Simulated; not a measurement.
# From LDA to G0W0: Ge2As4W (MoSi2N4-type monolayer), part 2 of 2

How far does one-shot GW move the LDA gap of Ge2As4W (MoSi2N4-type monolayer)?

LDA, then G0W0 on it, plane waves, PAW. Known limits of the many-body steps: not at the basis limit; coarse mesh for a sheet; no spin-orbit coupling.

So far. Step 2 (Bands along the symmetry lines): The gap is direct, at (0.333, 0.333, 0.000). Step 3 (One-shot GW): The gap on the mesh goes from 0.45 eV to 0.58 eV, a correction of +0.13 eV. The program marks an edge row as in doubt. Between the two edge states, bare exchange in place of the xc potential would open the gap by 3.40 eV, and correlation takes back 3.27 eV.

### Step 3. One-shot GW (continued)

Level of this step: G0W0 on LDA, plane waves, PAW; PAW set soft_1.

Limits: finite bands, cutoff and mesh; coarse mesh for a sheet; no spin-orbit coupling. v1 is the top filled band, c1 the lowest empty one. The levels before and after the correction (eV, zero at the valence-band top of each column):

```
           conduction bottom  valence top
Kohn-Sham               0.45         0.00
     G0W0               0.58         0.00
```

|  | level | occupation | energy (eV) |
| --- | --- | --- | --- |
| Kohn-Sham | (0.333 0.333 0) v2 | 2 | -1.841 |
| Kohn-Sham | (0.333 0.333 0) v1 | 2 | 0.000 |
| Kohn-Sham | (0.333 0.333 0) c1 | 0 | 0.447 |
| Kohn-Sham | (0.333 0.333 0) c2 | 0 | 0.806 |
| G0W0 | (0.333 0.333 0) v2 | 2 | -2.305 |
| G0W0 | (0.333 0.333 0) v1 | 2 | 0.000 |
| G0W0 | (0.333 0.333 0) c1 | 0 | 0.580 |
| G0W0 | (0.333 0.333 0) c2 | 0 | 1.300 |

How the two edges are built up, in eV (the quasiparticle level is the starting level plus Σx plus Σc less Vxc):

```csv
run,edge,start,Σx,Σc,Vxc,Z,QP
G0W0,valence top,-5.06,-18.44,0.06,-18.75,0.66,-4.69
G0W0,conduction bottom,-4.61,-14.95,-3.21,-18.66,0.66,-4.11
```

### Step 4. What spin-orbit coupling does to the gap

The many-body steps leave out spin-orbit coupling, so its effect is taken from a two-component run, with twice the bands.

This step: DFT, LDA with spin-orbit coupling, plane waves, PAW; PAW set soft_1.

File input.yaml:

```yaml
crystal:
  lattice:
    - [3.6098771035, 0.0, 0.0]
    - [-1.8049385518, 3.1262452762, 0.0]
    - [0.0, 0.0, 43.2]
  atoms:
    - { symbol: W, position: [0.0, 0.0, 0.5] }
    - { symbol: As, position: [0.3333333333, 0.6666666667, 0.5335697027] }
    - { symbol: As, position: [0.3333333333, 0.6666666667, 0.4664302973] }
    - { symbol: Ge, position: [0.3333333333, 0.6666666667, 0.5889312921] }
    - { symbol: Ge, position: [0.3333333333, 0.6666666667, 0.4110687079] }
    - { symbol: As, position: [0.6666666667, 0.3333333333, 0.6157689906] }
    - { symbol: As, position: [0.6666666667, 0.3333333333, 0.3842310094] }
  periodic: [true, true, false]
kpoints:
  mp_grid: { grid: [9, 9, 1] }
  band_path:
    path:
      - [0, 0, 0]
      - [0.5, 0, 0]
      - [0.3333333333333, 0.3333333333333, 0]
      - [0, 0, 0]
    npoints: 10
hamiltonian:
  xc: lda
  pseudopotentials: { kind: paw_fr, paw: { folder: soft_1 }, xc_functional: pbe }
scf:
  occupations: { method: fermi_dirac, width: 0.02 }
  n_extra_bands: 12
magnetization:
  noncollinear: true
  spin_orbit: true
output:
  eigenvalues: true
```

Started as:

```bash
$ dft run input.yaml --threads 8 --pin off --max-ram 17510MiB --backend cpu --events-out ev --progress --plain --runs-dir out
```

Numbers of over 12 decimals in the logs are rounded to 6 here.

Output:

```text
[...]
non-collinear run that drives no moment, with spin-orbit: no starting moment large enough to seed its density (crystal.atoms[].spin), no starting occupations that ask for one, no magnetisation constraint and no magnetic field, so the semilocal B_xc is pinned to zero
Crystal: 7 atoms, lattice volume = 487.528 Å³
Basis set: ecut = 420 eV, 9409 PW (Γ)
Bands: 114, of which v1, the nominal top of the filled ones, is band 102 counted from 1 (101 counted from 0)
Symmetry: 12 space group operations + 12 with time reversal
[...]
k-points: 12 of 81 (time reversal used)
Projection manifold: j_resolved (fully-relativistic pseudo-atomic orbitals)
[...]
SCF iter   1: F=—  HF=-37681.433460 eV  |F-HF|=—  |Δ(HF+E_count)|=         —  Δρ=2.01e-2  dr2=3.23e0  dr2_m=0.00e0 (ungated)  ethr=3.10e-3  |M|=0.00e0 ∫|m|=0.00e0 μB  |m|>n=0.0e0 m-floor=0.0e0 τ_xc=0.0e0  β_m=1.00  ⟨swp⟩=9.8  Hψ=7863  notcnv=0
[...]
spin=Noncollinear: LDOS preconditioning applied to the charge; magnetization (m_x, m_y, m_z) channels mix plain (no charge-response kernel on spin).
SCF iter   2: F=—  HF=-37681.358171 eV  |F-HF|=—  |Δ(HF+E_count)|=   7.53e-2  Δρ=1.14e-2  dr2=5.32e0  dr2_m=0.00e0 (ungated)  ethr=3.10e-3  |M|=0.00e0 ∫|m|=0.00e0 μB  |m|>n=0.0e0 m-floor=0.0e0 τ_xc=0.0e0  β_m=0.79  ⟨swp⟩=4.6  Hψ=3322  notcnv=0  defer=78
[...]
SCF iter   9: F=-37680.627079 eV  HF=-37680.627079 eV  |F-HF|=1.56e-8  |Δ(HF+E_count)|=   4.07e-7  Δρ=3.69e-6  dr2=9.71e-8  dr2_m=0.00e0 (ungated)  ethr=9.80e-11  |M|=0.00e0 ∫|m|=0.00e0 μB  |m|>n=0.0e0 m-floor=0.0e0 τ_xc=0.0e0  ⟨swp⟩=14.7  Hψ=8213  notcnv=0
SCF 1 converged in 9 iterations: F = -37680.627079 eV  dr2 = 9.71e-8
[...]
SCF converged after 9 iterations
Magnetization: |M| = 0.0000 μB,  M = (+0.0000, +0.0000, +0.0000) μB
Absolute magnetization: 0.0000 μB (∫|m|)
  site 0: m = (+0.0000, +0.0000, +0.0000) μB, |m| = 0.0000 μB  (R = 1.05 Å)
  site 1: m = (+0.0000, +0.0000, +0.0000) μB, |m| = 0.0000 μB  (R = 0.99 Å)
  site 2: m = (+0.0000, +0.0000, +0.0000) μB, |m| = 0.0000 μB  (R = 0.99 Å)
  site 3: m = (+0.0000, +0.0000, +0.0000) μB, |m| = 0.0000 μB  (R = 0.98 Å)
  site 4: m = (+0.0000, +0.0000, +0.0000) μB, |m| = 0.0000 μB  (R = 0.98 Å)
  site 5: m = (+0.0000, +0.0000, +0.0000) μB, |m| = 0.0000 μB  (R = 0.98 Å)
  site 6: m = (+0.0000, +0.0000, +0.0000) μB, |m| = 0.0000 μB  (R = 0.98 Å)
Free energy (F): -37680.627079 eV
[...]
Internal energy: -37680.626987 eV  (E = F + TS)
E sigma→0 (E₀):  -37680.627033 eV
Entropy (-TS):   -0.000092 eV (-0.013 meV/atom)
Fermi energy:    -4.728605 eV
[...]
--- Band table (eV; the first three rows and the last of 12) ---
  k-point 0: bands = [... 98 lower, -5.2314, -5.2314, -5.1126, -5.1126, -3.0114, -3.0114, -2.9986, -2.9986, ... 8 higher]
  k-point 1: bands = [... 98 lower, -5.6897, -5.6897, -5.1856, -5.1856, -2.8351, -2.8351, -2.6687, -2.6687, ... 8 higher]
  k-point 2: bands = [... 98 lower, -6.0941, -6.0941, -5.5783, -5.5783, -3.3062, -3.3062, -3.0643, -3.0643, ... 8 higher]
  k-point 11: bands = [... 98 lower, -6.9196, -6.8686, -5.3195, -4.8089, -4.6440, -4.6147, -4.3862, -4.1460, ... 8 higher]
```

The job ended after 1.9 min (8 threads of Arm Neoverse V2, shared host; peak memory 7.2 GiB; 15 min of CPU time).

This step gave:

| Item | Value |
| --- | --- |
| filled bands | 102 |
| gap | 0.1649 eV |
| valence top at | K |
| conduction bottom at | K |
| least direct gap | 0.1649 eV |
| cell height | 43.20 Å |
| thickness between outer atoms | 10.00 Å |
| ionisation potential (top face) | 4.809 eV |
| electron affinity (top face) | 4.644 eV |

The gap stands −0.28 eV against LDA.

With spin-orbit coupling the LDA gap goes from 0.447 eV to 0.165 eV, a change of −0.282 eV, read at the same corners and edge points and on the mesh. Added to the G0W0 gap, 0.580 eV, it gives 0.298 eV.

### Step 5. Results

```json
{
  "LDA gap": "0.45 eV, direct",
  "G0W0 gap on the mesh": "0.58 eV, from k = (0.333, 0.333, 0.000) to k = (0.333, 0.333, 0.000)",
  "with the spin-orbit change": "0.30 eV",
  "GW settings": "6×6×1 mesh, 580 empty bands, screening to 65 eV, PAW set soft_1 files",
  "known limits": "not at the basis limit; coarse mesh for a sheet"
}
```

G0W0 changes the gap by +0.13 eV, from 0.45 eV to 0.58 eV on the mesh: the valence edge shifts by +0.36 eV and the conduction edge by +0.50 eV on the run's own scale; in a sheet such absolute shifts are far from their band limit. Z is 0.66 and 0.66 at the edges. The GW step took 10 min, about 62 times the 9.8 s of the LDA step. Bands and cutoff are finite, so the gap is not at the basis limit. The miss can reach some tenths of an eV and take either sign; the mesh is an error of its own. The mesh in the plane is coarse for a sheet; gap and any exciton binding can still move on denser ones. The program marks a band-edge row as in doubt, so the gap is less sure than its digits.

[Paths, hosts, dates, memory and timing lines, banners, echoed tables and standing remarks are left out of the program output.]

[Logs are printed without paths, hosts, clocks, repeated set-up lines and the standing remarks that a program may print on its own settings, such as how far it seeks lower states.]

[Runs of the session that timed out or met a known fault of the program may be left out.]

[Cells called generated may have been cut or substituted from an entry of the Crystallography Open Database or the Materials Project.]

[Hosts, paths, dates, database ids (printed as entryN), source tags and the programs' standing remarks are cut or masked in the printed files.]
